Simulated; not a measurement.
Records of electronic-structure calculations.

```cif
data_ir
_symmetry_space_group_name_H-M 'P 1'
_symmetry_Int_Tables_number 1
_cell_length_a 14.5400
_cell_length_b 15.0100
_cell_length_c 2.6621
_cell_angle_alpha 90.000
_cell_angle_beta 90.000
_cell_angle_gamma 90.000
_cell_volume 580.98
loop_
_atom_site_label
_atom_site_type_symbol
_atom_site_fract_x
_atom_site_fract_y
_atom_site_fract_z
_atom_site_occupancy
Ir1 Ir 0.23693 0.32195 0.00000 1
Ir2 Ir 0.23640 0.49998 0.00000 1
Ir3 Ir 0.50000 0.31334 0.00000 1
Ir4 Ir 0.50000 0.49998 0.00000 1
Ir5 Ir 0.76307 0.32195 0.00000 1
Ir6 Ir 0.76360 0.49998 0.00000 1
Ir7 Ir 0.36315 0.23625 0.50000 1
Ir8 Ir 0.36704 0.41151 0.50000 1
Ir9 Ir 0.36704 0.58846 0.50000 1
Ir10 Ir 0.36315 0.76372 0.50000 1
Ir11 Ir 0.63685 0.23625 0.50000 1
Ir12 Ir 0.63296 0.41151 0.50000 1
Ir13 Ir 0.63296 0.58846 0.50000 1
Ir14 Ir 0.63685 0.76372 0.50000 1
Ir15 Ir 0.23693 0.67801 0.00000 1
Ir16 Ir 0.50000 0.68663 0.00000 1
Ir17 Ir 0.76307 0.67801 0.00000 1
_calc_subject 'Ir wire along [110], 17 atoms a period: bands along the axis'
_calc_method 'DFT PBE, plane waves, PAW; relaxation of a wire's period; PAW set soft_1 (and 1 further level or step)'
_calc_program 'unnamed code'
_calc_settings_of_one_run 'cutoff 420 eV, 1×1×30 k-mesh, Fermi-Dirac occupations, smearing width 0.05 eV, PAW set soft 1'
_calc_cost '2 runs, 6.1 min in all on 4 threads of Intel Xeon Platinum 8375C at 2.90GHz (Ice Lake), shared host (the runs of this entry)'
_calc_notes 'Values taken over the cell’s volume include its vacuum. Spin-orbit coupling is left out. Spin-orbit coupling is left out, which matters for the bands of heavy atoms.'
_calc_cell_length_pbe '2.662 Å'
_calc_ballistic_conductance_by_band_crossings_a_lower_bound_pbe '15 G₀'
```

[Logs are printed without paths, hosts, clocks, repeated set-up lines and the standing remarks that a program may print on its own settings, such as how far it seeks lower states.]

[Hosts, paths, dates, database ids (printed as entryN), source tags and the programs' standing remarks are cut or masked in the printed files.]
